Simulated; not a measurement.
# Rutile SnO2, size series (48 atoms): cost and accuracy of settings

One fixed geometry of rutile SnO2, size series (48 atoms) is solved on a ladder of settings. A setting counts as converged where the r.m.s. difference of forces stays under 1 % of the r.m.s. force.

Program: an electronic-structure code. Level of theory: Kohn-Sham DFT, PBE, PAW (set soft_2), plane waves. Results are calculated unless marked as measured.

## Step 1: Starting point

The cell holds 48 atoms: 16 Sn and 32 O. Cell: a = 9.474 Å, b = 9.474 Å, c = 6.372 Å, α = 90.0°, β = 90.0°, γ = 90.0°. It derives from SnO2 (rutile), repeated 2×2×2. Rutile SnO2 (cell 4.737, 4.737, 3.186, 90, 90, 90), 2 x 2 x 2 conventional cells; ideal positions.

## Step 2: Plane-wave single point

This run is the reference for what follows, at a cutoff of 420 eV.

The input, input.yaml:

```yaml
crystal:
  lattice:
    - [9.474, 0.0, 0.0]
    - [0.0, 9.474, 0.0]
    - [0.0, 0.0, 6.372]
  atoms:
    - { symbol: Sn, position: [0.0, 0.0, 0.0] }
    - { symbol: Sn, position: [0.25, 0.25, 0.25] }
    - { symbol: O, position: [0.1535, 0.1535, 0.0] }
    - { symbol: O, position: [0.3465, 0.3465, 0.0] }
    - { symbol: O, position: [0.0965, 0.4035, 0.25] }
    - { symbol: O, position: [0.4035, 0.0965, 0.25] }
    - { symbol: Sn, position: [0.0, 0.0, 0.5] }
    - { symbol: Sn, position: [0.25, 0.25, 0.75] }
    - { symbol: O, position: [0.1535, 0.1535, 0.5] }
    - { symbol: O, position: [0.3465, 0.3465, 0.5] }
    - { symbol: O, position: [0.0965, 0.4035, 0.75] }
    - { symbol: O, position: [0.4035, 0.0965, 0.75] }
    - { symbol: Sn, position: [0.0, 0.5, 0.0] }
    - { symbol: Sn, position: [0.25, 0.75, 0.25] }
    - { symbol: O, position: [0.1535, 0.6535, 0.0] }
    - { symbol: O, position: [0.3465, 0.8465, 0.0] }
    - { symbol: O, position: [0.0965, 0.9035, 0.25] }
    - { symbol: O, position: [0.4035, 0.5965, 0.25] }
    - { symbol: Sn, position: [0.0, 0.5, 0.5] }
    - { symbol: Sn, position: [0.25, 0.75, 0.75] }
    - { symbol: O, position: [0.1535, 0.6535, 0.5] }
    - { symbol: O, position: [0.3465, 0.8465, 0.5] }
    - { symbol: O, position: [0.0965, 0.9035, 0.75] }
    - { symbol: O, position: [0.4035, 0.5965, 0.75] }
    - { symbol: Sn, position: [0.5, 0.0, 0.0] }
    - { symbol: Sn, position: [0.75, 0.25, 0.25] }
    - { symbol: O, position: [0.6535, 0.1535, 0.0] }
    - { symbol: O, position: [0.8465, 0.3465, 0.0] }
    - { symbol: O, position: [0.5965, 0.4035, 0.25] }
    - { symbol: O, position: [0.9035, 0.0965, 0.25] }
    - { symbol: Sn, position: [0.5, 0.0, 0.5] }
    - { symbol: Sn, position: [0.75, 0.25, 0.75] }
    - { symbol: O, position: [0.6535, 0.1535, 0.5] }
    - { symbol: O, position: [0.8465, 0.3465, 0.5] }
    - { symbol: O, position: [0.5965, 0.4035, 0.75] }
    - { symbol: O, position: [0.9035, 0.0965, 0.75] }
    - { symbol: Sn, position: [0.5, 0.5, 0.0] }
    - { symbol: Sn, position: [0.75, 0.75, 0.25] }
    - { symbol: O, position: [0.6535, 0.6535, 0.0] }
    - { symbol: O, position: [0.8465, 0.8465, 0.0] }
    - { symbol: O, position: [0.5965, 0.9035, 0.25] }
    - { symbol: O, position: [0.9035, 0.5965, 0.25] }
    - { symbol: Sn, position: [0.5, 0.5, 0.5] }
    - { symbol: Sn, position: [0.75, 0.75, 0.75] }
    - { symbol: O, position: [0.6535, 0.6535, 0.5] }
    - { symbol: O, position: [0.8465, 0.8465, 0.5] }
    - { symbol: O, position: [0.5965, 0.9035, 0.75] }
    - { symbol: O, position: [0.9035, 0.5965, 0.75] }
kpoints:
  mp_grid: { grid: [1, 1, 2] }
hamiltonian:
  xc: pbe
scf:
  occupations: { method: fixed }
output:
  forces: true
  stress: true
  populations: true
  dos:
    method: { smearing: { sigma: 0.1 } }
    de: 0.1
    projected: { site_lists: { O: [O], Sn: [Sn] } }
  eigenvalues: true
  write_density: true
  write_potential: true
  volumetric_format: npy
  elf: true
```

On the command line:

```sh
> dft run input.yaml --threads 4 --pin off --max-ram 8192MiB --backend cpu --events-out ev --progress --plain --runs-dir out
```

Numbers of over 12 decimals in the logs are rounded to 6 here.

The log of the run:

```text
Engine: dft, aarch64-unknown-linux-gnu
Pseudopotentials: kind: paw
Pseudopotential: Sn, paw, valence charge 14, recommended cutoff 420 eV (normal), Sn.paw
Pseudopotential: O, paw, valence charge 6, recommended cutoff 420 eV (normal), O.paw
[... 5 lines on functional and potentials left out ...]
Crystal: 48 atoms, lattice volume = 571.930 Å³
Basis set: ecut = 420 eV, 11173 PW (Γ), exchange–correlation on 128×128×90 points (8 copies of the dense FFT grid, shifted against one another)
Bands: 256, of which v1, the nominal top of the filled ones, is band 208 counted from 1 (207 counted from 0)
Symmetry: 128 space group operations
Space group: P42/mnm (ITA 136), of the structure as read, at distance tolerance 8.3e-5 Å
k-points: 2
[... 5 lines on functional and potentials left out ...]
Initial density: superposition of atomic densities (neutral atoms: chi_scale 0, normalization atom), corrected by the library's trained network
Initial wavefunctions: pseudopotential atomic-orbital guess
Functional: x = pbe(κ = 0.804, μ = 0.219515), c = pbe(β = 0.066725)
SCF iter   1: F=—  HF=-114542.391840 eV  |F-HF|=—  |Δ(HF+E_count)|=         —  Δρ=1.14e-3  dr2=2.05e-3  ethr=1.77e-3  ⟨swp⟩=4.0  Hψ=1844  notcnv=0  defer=87
preconditioner: auto → Resta (q_TF=auto, 2.587 Å⁻¹)  ε∞=3.6  [insulator: Δε(μ)=1.287 eV  Ē_g=19.754 eV  n_scr=176 (ndim 8)  ℏωp=31.7 eV  f_vac=0.027  ε∞_Penn≈3.6]
SCF iter   2: F=—  HF=-114542.404025 eV  |F-HF|=—  |Δ(HF+E_count)|=   1.22e-2  Δρ=6.28e-4  dr2=8.99e-4  ethr=4.93e-7  ⟨swp⟩=3.0  Hψ=1068  notcnv=0  defer=89
SCF iter   3: F=—  HF=-114542.406640 eV  |F-HF|=—  |Δ(HF+E_count)|=   2.61e-3  Δρ=4.15e-4  dr2=7.61e-4  ethr=2.16e-7  ⟨swp⟩=2.0  Hψ=854  notcnv=0  defer=89
SCF iter   4: F=—  HF=-114542.406430 eV  |F-HF|=—  |Δ(HF+E_count)|=   2.10e-4  Δρ=1.24e-4  dr2=7.22e-5  ethr=1.83e-7  ⟨swp⟩=2.0  Hψ=622  notcnv=0  defer=85
SCF iter   5: F=—  HF=-114542.406358 eV  |F-HF|=—  |Δ(HF+E_count)|=   7.21e-5  Δρ=1.92e-5  dr2=1.33e-6  ethr=1.74e-8  ⟨swp⟩=3.0  Hψ=909  notcnv=0  defer=81
SCF iter   6: F=—  HF=-114542.406360 eV  |F-HF|=—  |Δ(HF+E_count)|=   1.78e-6  Δρ=9.21e-6  dr2=4.30e-7  ethr=3.19e-10  ⟨swp⟩=2.0  Hψ=644  notcnv=0  defer=81
SCF iter   7: F=-114542.406360 eV  HF=-114542.406360 eV  |F-HF|=4.32e-8  |Δ(HF+E_count)|=   7.04e-8  Δρ=2.96e-6  dr2=4.92e-8  ethr=2.40e-11  ⟨swp⟩=16.5  Hψ=3993  notcnv=0
SCF 1 converged in 7 iterations: F = -114542.406360 eV  dr2 = 4.92e-8
  greatest PAW one-centre occupation: 0.996 electrons in one spin orbital (limit 2), on the Sn atom at site 42 (counted from 0), in its partial waves of l = 2
SCF converged after 7 iterations
Free energy (F): -114542.406360 eV
Harris-Foulkes:  -114542.406360 eV  (|F-HF|=4.32e-8)
Internal energy: -114542.406360 eV  (E = F + TS)
E sigma→0 (E₀):  -114542.406360 eV
Fermi energy:    9.545744 eV
--- Per-component energies (eV) ---
  E_band       = -911.162402
  E_kinetic    = 8683.351281
  E_local      = -22877.011384  (includes V_loc(G=0)·N_el)
  E_nonlocal   = 1079.925169
  E_hartree    = 11926.479659
  E_xc         = -8438.883421
  E_vxc        = -4511.689956  (∫ρ·V_xc dr)
  E_paw        = -71445.633114  (= ΣΔE_a)
  E_vpaw       = -7138.782191  (= ΣTr[D̂ρ^β])
  E_aug_tail   = 0.080197  (compensation charges beyond the density's cutoff)
  E_ewald      = -33470.714747
  E_smearing   = -0.000000  (= −TS)
  E_closure    = -0.000000  (closes the sum)
  Σ components = -114542.406360   (vs F -114542.406360, Δ=0.00e0)
--- Forces (eV/Å), atoms counted from 1 ---
  atom   1  Sn    -0.00000000     0.00000000     0.00000000
  atom   2  Sn     0.00000000    -0.00000000     0.00000000
  atom   3  O     -0.16867185    -0.16867185     0.00000000
  atom   4  O      0.16867185     0.16867185    -0.00000000
  atom   5  O      0.16867185    -0.16867185    -0.00000000
  atom   6  O     -0.16867185     0.16867185    -0.00000000
  atom   7  Sn    -0.00000000     0.00000000     0.00000000
  atom   8  Sn     0.00000000    -0.00000000    -0.00000000
  atom   9  O     -0.16867185    -0.16867185     0.00000000
  atom  10  O      0.16867185     0.16867185     0.00000000
  atom  11  O      0.16867185    -0.16867185     0.00000000
  atom  12  O     -0.16867185     0.16867185     0.00000000
  atom  13  Sn    -0.00000000    -0.00000000     0.00000000
  atom  14  Sn    -0.00000000    -0.00000000    -0.00000000
[...]
atom  47  O      0.16867185    -0.16867185     0.00000000
  atom  48  O     -0.16867185     0.16867185     0.00000000
  max |Σ_I F_I| component: 8.60e-16 eV/Å
--- Stress (GPa, compression-positive) ---
       10.085682       0.000000      -0.000000
        0.000000      10.085682      -0.000000
       -0.000000       0.000000      12.694923
  P = ⅓ Tr σ = 10.9554 GPa (109.554 kbar)
--- Band table (eV) ---
  k-point 0: bands = ["-11.5845", "-11.5111", "-11.5111", "-11.5111", [... 240 levels ...], "20.5243", "20.5243", "20.5350", "20.5350", "20.5350", "20.5350", "20.5670", "20.5670", "20.6086", "20.6086", "20.6171", "20.6171"]
  k-point 1: bands = ["-11.3081", "-11.3081", "-11.2477", "-11.2477", [... 240 levels ...], "19.1175", "19.1175", "19.1175", "19.1175", "19.1175", "19.1175", "20.1145", "20.1145", "20.1145", "20.1145", "20.5705", "20.5705"]
--- Löwdin populations: 48 sites ---
  site symbol       q [e]
     0     Sn     12.2427
     1     Sn     12.2427
     2      O      6.8123
[...]
47      O      6.8123
  spilling = 0.005106 (of n_electrons = 416.000000)
```

It took 28 s on 4 threads of Arm Neoverse N1, shared host; peak memory 1.6 GiB.

The column dr2 measures how far the density is from self-consistency, as an energy; F and HF (Harris–Foulkes) agree once it is small.

Read from the output:

| Item | Value |
| --- | --- |
| free energy | -114542.4064 eV |
| free energy per atom | -2386.3001 eV/atom |
| SCF cycles | 7 |
| pressure | 10.96 GPa |
| r.m.s. force component | 0.1124 eV/Å |
| longest force | 0.2385 eV/Å |
| Fermi energy | 9.546 eV |
| gap (highest filled to lowest empty level) | 1.279 eV |
| spilling of the projection | 0.005106 |

The r.m.s. force component of 0.11 eV/Å and the pressure of 11 GPa set the scale for the differences below.

## Step 3: Γ point alone

Dropping to Γ tests how far the cell itself samples the zone.

input.yaml, the sections that differ from step 2:

```yaml
kpoints:
  mp_grid: { grid: [1, 1, 1] }
output:
  forces: true
  stress: true
  populations: intrinsic
  dos:
    method: { smearing: { sigma: 0.1 } }
    de: 0.1
    projected: { site_lists: { O: [O], Sn: [Sn] } }
  eigenvalues: true
# crystal, hamiltonian, scf: as in step 2
```

The log of the run:

```text
[...]
Crystal: 48 atoms, lattice volume = 571.930 Å³
Basis set: ecut = 420 eV, 11173 PW (Γ), exchange–correlation on 128×128×90 points (8 copies of the dense FFT grid, shifted against one another)
Bands: 256, of which v1, the nominal top of the filled ones, is band 208 counted from 1 (207 counted from 0)
Symmetry: 128 space group operations
[...]
k-points: 1
[...]
SCF iter   1: F=—  HF=-114538.361367 eV  |F-HF|=—  |Δ(HF+E_count)|=         —  Δρ=7.62e-3  dr2=1.53e-1  ethr=1.77e-3  ⟨swp⟩=4.0  Hψ=933  notcnv=0  defer=41
[...]
SCF iter   7: F=-114538.333505 eV  HF=-114538.333505 eV  |F-HF|=1.32e-9  |Δ(HF+E_count)|=   8.02e-8  Δρ=1.24e-6  dr2=6.22e-9  ethr=2.40e-11  ⟨swp⟩=4.0  Hψ=773  notcnv=0
SCF 1 converged in 7 iterations: F = -114538.333505 eV  dr2 = 6.22e-9
[...]
SCF converged after 7 iterations
Free energy (F): -114538.333505 eV
[...]
Internal energy: -114538.333505 eV  (E = F + TS)
E sigma→0 (E₀):  -114538.333505 eV
Fermi energy:    9.605123 eV
[...]
--- Forces (eV/Å), atoms counted from 1 ---
  atom   1  Sn     0.00000000     0.00000000     0.00000000
  atom   2  Sn    -0.00000000    -0.00000000     0.00000000
  atom   3  O     -0.26072019    -0.26072019    -0.00000000
  atom   4  O      0.26072019     0.26072019    -0.00000000
  atom   5  O      0.26072019    -0.26072019    -0.00000000
  atom   6  O     -0.26072019     0.26072019    -0.00000000
  atom   7  Sn     0.00000000     0.00000000     0.00000000
  atom   8  Sn    -0.00000000    -0.00000000     0.00000000
  atom   9  O     -0.26072019    -0.26072019     0.00000000
  atom  10  O      0.26072019     0.26072019     0.00000000
  atom  11  O      0.26072019    -0.26072019     0.00000000
  atom  12  O     -0.26072019     0.26072019     0.00000000
  atom  13  Sn     0.00000000    -0.00000000    -0.00000000
  atom  14  Sn     0.00000000    -0.00000000     0.00000000
[...]
atom  47  O      0.26072019    -0.26072019    -0.00000000
  atom  48  O     -0.26072019     0.26072019     0.00000000
  max |Σ_I F_I| component: 1.50e-15 eV/Å
--- Stress (GPa, compression-positive) ---
        8.374678       0.000000       0.000000
       -0.000000       8.374678      -0.000000
        0.000000      -0.000000      17.063046
  P = ⅓ Tr σ = 11.2708 GPa (112.708 kbar)
--- Band table (eV) ---
[...]
--- intrinsic populations: 48 sites ---
  site symbol       q [e]
     0     Sn     12.2266
     1     Sn     12.2266
     2      O      6.8867
[...]
47      O      6.8867
  spilling = 0.000000 (of n_electrons = 416.000000)
```

Run time: 16 s. Hardware: 4 threads; peak memory 0.72 GiB.

Forces differ from the reference by 61 meV/Å r.m.s., 55 % of their size, far over a tolerance of 1 %; the energy by +85 meV/atom, the pressure by +0.32 GPa and the gap by -0.037 eV. The setting is coarser than the default on purpose.

(Part 1 of 3 ends here.)

[Logs are printed without paths, hosts, clocks, repeated set-up lines and the standing remarks that a program may print on its own settings, such as how far it seeks lower states.]

[Hosts, paths, dates, database ids (printed as entryN), source tags and the programs' standing remarks are cut or masked in the printed files.]
